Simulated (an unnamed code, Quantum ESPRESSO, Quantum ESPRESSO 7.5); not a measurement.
# Evanescent states of CsPbBr3, cubic perovskite type, lattice constant set to 5.88 Å

Aim: how fast states decay in the gap of CsPbBr3, cubic perovskite type, lattice constant set to 5.88 Å.

Calculated with Quantum ESPRESSO 7.5; plane-wave DFT, PBE, GBRV ultrasoft pseudopotentials (cross-check by the unnamed code with PAW datasets).

## (1) Starting point

The structure is cubic, space group Pm-3m (No. 221). The conventional cell has a = 5.880 Å, b = 5.880 Å, c = 5.880 Å, α = 90.00°, β = 90.00°, γ = 90.00°. Cs has 12 Br at 4.16 Å nearest. Nearest to Br lie 2 Pb at 2.94 Å and 4 Cs at 4.16 Å. Nearest to Pb lie 6 Br at 2.94 Å. Farther neighbours and most contacts between anions are not listed.

## (2) SCF with pw.x

pwcond needs a cell whose third axis lies along the current and stands perpendicular to the other two.

scf.in

```
&control
  prefix = 'scf'
  outdir = './out'
  pseudo_dir = './pseudo'
  calculation = 'scf'
  tprnfor = .true.
/
&system
  ibrav = 0
  nat = 5
  ntyp = 3
  ecutwfc = 40
  ecutrho = 200
  occupations = 'fixed'
  nbnd = 26
/
&electrons
  conv_thr = 1e-09
  mixing_beta = 0.6
  electron_maxstep = 120
/
ATOMIC_SPECIES
  Cs  132.9055  cs_pbe_v1.uspp.F.UPF
  Br  79.9040  br_pbe_v1.4.uspp.F.UPF
  Pb  207.2000  pb_pbe_v1.uspp.F.UPF
CELL_PARAMETERS angstrom
  5.88000000000000 0.00000000000000 0.00000000000000
  0.00000000000000 5.88000000000000 0.00000000000000
  0.00000000000000 0.00000000000000 5.88000000000000
ATOMIC_POSITIONS crystal
  Cs  0.000000000000 0.000000000000 0.000000000000
  Br  0.500000000000 0.500000000000 0.000000000000
  Pb  0.500000000000 0.500000000000 0.500000000000
  Br  0.500000000000 0.000000000000 0.500000000000
  Br  0.000000000000 0.500000000000 0.500000000000
K_POINTS automatic
  6 6 6 0 0 0
```

On the command line:

```bash
> OMP_NUM_THREADS=1 mpirun -n 2 pw.x -nk 2 -in scf.in > scf.out
```

Output:

```text
Program PWSCF v.7.5 starts
[citation notice left out]

     Parallel version (MPI & OpenMP), running on       2 processor cores
     Number of MPI processes:                 2
     Threads/MPI process:                     1

     MPI processes distributed on     1 nodes
[...]
Current dimensions of program PWSCF are:
     Max number of different atomic species (ntypx) = 10
     Max number of k-points (npk) =  40000
     Max angular momentum in pseudopotentials (lmaxx) =  4
     Message from routine setup:
     using ibrav=0 with symmetry is DISCOURAGED, use correct ibrav instead

     K-points division:     npool     =       2
     Subspace diagonalization in iterative solution of the eigenvalue problem:
     a serial algorithm will be used

     G-vector sticks info
     --------------------
     sticks:   dense  smooth     PW     G-vecs:    dense   smooth      PW
     Sum        1961    1581    457                65267    46897    7249

     Using Slab Decomposition

     bravais-lattice index     =            0
     lattice parameter (alat)  =      11.1116  a.u.
     unit-cell volume          =    1371.9193 (a.u.)^3
     number of atoms/cell      =            5
     number of atomic types    =            3
     number of electrons       =        44.00
     number of Kohn-Sham states=           26
     kinetic-energy cutoff     =      40.0000  Ry
     charge density cutoff     =     200.0000  Ry
     scf convergence threshold =      1.0E-09
     mixing beta               =       0.6000
     number of iterations used =            8  plain     mixing
     Exchange-correlation= SLA  PW   PBE  PBE
                           (   1   4   3   4   0   0   0)

     celldm(1)=  11.111590  celldm(2)=   0.000000  celldm(3)=   0.000000
     celldm(4)=   0.000000  celldm(5)=   0.000000  celldm(6)=   0.000000

     crystal axes: (cart. coord. in units of alat)
               a(1) = (   1.000000   0.000000   0.000000 )
               a(2) = (   0.000000   1.000000   0.000000 )
               a(3) = (   0.000000   0.000000   1.000000 )

     reciprocal axes: (cart. coord. in units 2 pi/alat)
               b(1) = (  1.000000  0.000000  0.000000 )
               b(2) = (  0.000000  1.000000  0.000000 )
               b(3) = (  0.000000  0.000000  1.000000 )

     PseudoPot. # 1 for Cs read from file:
     ./pseudo/cs_pbe_v1.uspp.F.UPF
     Pseudo is Ultrasoft + core correction, Zval =  9.0
     Generated by new atomic code, or converted to UPF format
     Using radial grid of  905 points,  6 beta functions with:
                l(1) =   0
                l(2) =   0
                l(3) =   1
                l(4) =   1
                l(5) =   2
                l(6) =   2
     Q(r) pseudized with  6 coefficients,  rinner =    1.500   1.500   1.500
                                                       1.500   1.500

     PseudoPot. # 2 for Br read from file:
     ./pseudo/br_pbe_v1.4.uspp.F.UPF
     Pseudo is Ultrasoft + core correction, Zval =  7.0
     Generated by new atomic code, or converted to UPF format
     Using radial grid of  879 points,  6 beta functions with:
                l(1) =   0
                l(2) =   0
                l(3) =   1
                l(4) =   1
                l(5) =   2
                l(6) =   2
     Q(r) pseudized with  8 coefficients,  rinner =    1.100   1.100   1.100
                                                       1.100   1.100

     PseudoPot. # 3 for Pb read from file:
     ./pseudo/pb_pbe_v1.uspp.F.UPF
     Pseudo is Ultrasoft + core correction, Zval = 14.0
     Generated by new atomic code, or converted to UPF format
     Using radial grid of  899 points,  6 beta functions with:
                l(1) =   0
                l(2) =   0
                l(3) =   1
                l(4) =   1
                l(5) =   2
                l(6) =   2
     Q(r) pseudized with  6 coefficients,  rinner =    1.000   1.000   1.000
                                                       1.000   1.000

     atomic species   valence    mass     pseudopotential
     Cs                9.00   132.90550     Cs( 1.00)
     Br                7.00    79.90400     Br( 1.00)
     Pb               14.00   207.20000     Pb( 1.00)

     48 Sym. Ops., with inversion, found

   Cartesian axes

     site n.     atom                  positions (alat units)
         1        Cs     tau(   1) = (   0.0000000   0.0000000   0.0000000  )
         2        Br     tau(   2) = (   0.5000000   0.5000000   0.0000000  )
         3        Pb     tau(   3) = (   0.5000000   0.5000000   0.5000000  )
         4        Br     tau(   4) = (   0.5000000   0.0000000   0.5000000  )
         5        Br     tau(   5) = (   0.0000000   0.5000000   0.5000000  )

     number of k points=    20
                       cart. coord. in units 2pi/alat
        k(    1) = (   0.0000000   0.0000000   0.0000000), wk =   0.0092593
        k(    2) = (   0.0000000   0.0000000   0.1666667), wk =   0.0555556
        k(    3) = (   0.0000000   0.0000000   0.3333333), wk =   0.0555556
        k(    4) = (   0.0000000   0.0000000  -0.5000000), wk =   0.0277778
        k(    5) = (   0.0000000   0.1666667   0.1666667), wk =   0.1111111
        k(    6) = (   0.0000000   0.1666667   0.3333333), wk =   0.2222222
        k(    7) = (   0.0000000   0.1666667  -0.5000000), wk =   0.1111111
        k(    8) = (   0.0000000   0.3333333   0.3333333), wk =   0.1111111
        k(    9) = (   0.0000000   0.3333333  -0.5000000), wk =   0.1111111
        k(   10) = (   0.0000000  -0.5000000  -0.5000000), wk =   0.0277778
[...]
k(   20) = (  -0.5000000  -0.5000000  -0.5000000), wk =   0.0092593

     Dense  grid:    65267 G-vectors     FFT dimensions: (  54,  54,  54)

     Smooth grid:    46897 G-vectors     FFT dimensions: (  45,  45,  45)

     Estimated max dynamical RAM per process >     175.44 MB

     Estimated total dynamical RAM >     334.95 MB

     Check: negative core charge=   -0.000004

     Initial potential from superposition of free atoms

     starting charge      43.9582, renormalised to      44.0000

     negative rho (up, down):  1.444E-02 0.000E+00
     Starting wfcs are   34 randomized atomic wfcs

     total cpu time spent up to now is        9.5 secs

     per-process dynamical memory:    71.3 Mb

     Self-consistent Calculation

     iteration #  1     ecut=    40.00 Ry     beta= 0.60
     Davidson diagonalization with overlap
     ethr =  1.00E-02,  avg # of iterations =  2.5

     Threshold (ethr) on eigenvalues was too large:
     Diagonalizing with lowered threshold

     Davidson diagonalization with overlap
     ethr =  3.29E-04,  avg # of iterations =  3.1

     negative rho (up, down):  1.313E-02 0.000E+00

     total cpu time spent up to now is       24.3 secs

     total energy              =    -368.19887309 Ry
     estimated scf accuracy    <       0.13585084 Ry

     iteration #  2     ecut=    40.00 Ry     beta= 0.60
[...]
negative rho (up, down):  1.345E-02 0.000E+00

[...]
total energy              =    -368.23793059 Ry
     estimated scf accuracy    <       0.01797458 Ry

     iteration #  3     ecut=    40.00 Ry     beta= 0.60
[...]
negative rho (up, down):  1.335E-02 0.000E+00

[...]
total energy              =    -368.24166237 Ry
     estimated scf accuracy    <       0.00080327 Ry

     iteration #  4     ecut=    40.00 Ry     beta= 0.60
[...]
c_bands:  2 eigenvalues not converged
[...]
negative rho (up, down):  1.338E-02 0.000E+00

[...]
total energy              =    -368.24178475 Ry
     estimated scf accuracy    <       0.00004007 Ry

     iteration #  5     ecut=    40.00 Ry     beta= 0.60
[...]
negative rho (up, down):  1.356E-02 0.000E+00

[...]
total energy              =    -368.24182669 Ry
     estimated scf accuracy    <       0.00000422 Ry

     iteration #  6     ecut=    40.00 Ry     beta= 0.60
[...]
negative rho (up, down):  1.361E-02 0.000E+00

[...]
total energy              =    -368.24182866 Ry
     estimated scf accuracy    <       0.00000028 Ry

     iteration #  7     ecut=    40.00 Ry     beta= 0.60
[...]
negative rho (up, down):  1.361E-02 0.000E+00

[...]
total energy              =    -368.24182892 Ry
     estimated scf accuracy    <          9.0E-09 Ry

     iteration #  8     ecut=    40.00 Ry     beta= 0.60
[...]
negative rho (up, down):  1.361E-02 0.000E+00

[...]
End of self-consistent calculation

          k = 0.0000 0.0000 0.0000 (  5887 PWs)   bands (ev):

   -17.6604 -13.0597 -13.0597 -12.9040 -12.9040 -12.9040 -10.9812 -10.2716
   -10.2716  -4.4533  -4.4533  -4.4533  -3.1631  -0.4998  -0.4998  -0.4998
     1.6641   1.6641   1.6641   1.7799   1.7799   1.7799   6.8306   7.9302
     7.9302   8.6841

          k = 0.0000 0.0000 0.1667 (  5855 PWs)   bands (ev):

   -17.6601 -13.0597 -13.0443 -12.9042 -12.9042 -12.9040 -10.9509 -10.3300
   -10.2712  -4.4504  -4.4502  -4.4502  -3.4122  -0.4776  -0.4776  -0.0040
     1.6312   1.6329   1.6329   1.7490   1.7490   1.7669   7.1014   8.0949
     8.1395   8.9380

          k = 0.0000 0.0000 0.3333 (  5830 PWs)   bands (ev):

   -17.6596 -13.0596 -13.0131 -12.9047 -12.9047 -12.9040 -10.8617 -10.4763
   -10.2703  -4.4448  -4.4441  -4.4441  -3.7721  -0.4310  -0.4310   0.7988
     1.5605   1.5605   1.5677   1.6968   1.6968   1.9650   7.2561   7.8297
     8.5344   8.6329

          k = 0.0000 0.0000-0.5000 (  5846 PWs)   bands (ev):

   -17.6594 -13.0596 -12.9972 -12.9049 -12.9049 -12.9039 -10.7694 -10.5975
   -10.2698  -4.4422  -4.4411  -4.4411  -3.9139  -0.4065  -0.4065   1.0173
     1.5203   1.5203   1.5371   1.6742   1.6742   2.3791   6.3961   8.2695
     8.8850   8.9427

          k = 0.0000 0.1667 0.1667 (  5858 PWs)   bands (ev):

   -17.6599 -13.0521 -13.0363 -12.9045 -12.9042 -12.9042 -10.9223 -10.3542
   -10.3017  -4.4550  -4.4474  -4.4438  -3.6368  -0.4529  -0.1434   0.1537
     1.4764   1.6065   1.6821   1.7110   1.7413   1.8221   7.3285   8.2475
     8.2696   8.7099

          k = 0.0000 0.1667 0.3333 (  5842 PWs)   bands (ev):

   -17.6594 -13.0494 -13.0072 -12.9049 -12.9047 -12.9042 -10.8375 -10.4813
   -10.3126  -4.4535  -4.4422  -4.4416  -3.9746  -0.4007   0.0028   0.8056
     1.3637   1.5410   1.6462   1.6702   1.8008   2.0196   7.1390   7.9684
     8.4551   8.6673

[...]
highest occupied, lowest unoccupied level (ev):     3.8042    5.3647

!    total energy              =    -368.24182893 Ry
     estimated scf accuracy    <          7.5E-10 Ry

     The total energy is the sum of the following terms:
     one-electron contribution =     -97.82421215 Ry
     hartree contribution      =      68.47815092 Ry
     xc contribution           =    -172.13612980 Ry
     ewald contribution        =    -166.75963790 Ry

     convergence has been achieved in   8 iterations

     negative rho (up, down):  1.361E-02 0.000E+00

     Forces acting on atoms (cartesian axes, Ry/au):

     atom    1 type  1   force =     0.00000000    0.00000000    0.00000000
     atom    2 type  2   force =     0.00000000    0.00000000    0.00000000
     atom    3 type  3   force =     0.00000000    0.00000000    0.00000000
     atom    4 type  2   force =     0.00000000    0.00000000    0.00000000
     atom    5 type  2   force =     0.00000000    0.00000000    0.00000000

     Total force =     0.000000     Total SCF correction =     0.000000

[...]
=------------------------------------------------------------------------------=
   JOB DONE.
=------------------------------------------------------------------------------=
```

Elapsed: 2.1 min, on 2 MPI ranks of Arm Neoverse N1, shared host; peak memory 0.41 GiB.

Numbers from this step:

```
free energy                          : -5010.1853 eV
valence top, on the run's zero       : 3.804 eV
conduction bottom, on the run's zero : 5.365 eV
gap by band count                    : 1.561 eV
```

The run needed 8 iterations to bring the estimated error under 1e-09 Ry.

(Continued in part 2 of 4.)

[Logs are printed without paths, hosts, clocks, repeated set-up lines and the standing remarks that a program may print on its own settings, such as how far it seeks lower states.]

[Hosts, paths, dates, database ids (printed as entryN), source tags and the programs' standing remarks are cut or masked in the printed files.]

[Maps of the electrostatic potential energy from the unnamed code leave out the sawtooth potential of an applied field or a dipole correction, so their vacuum need not be flat; planar profiles and work functions include it.]
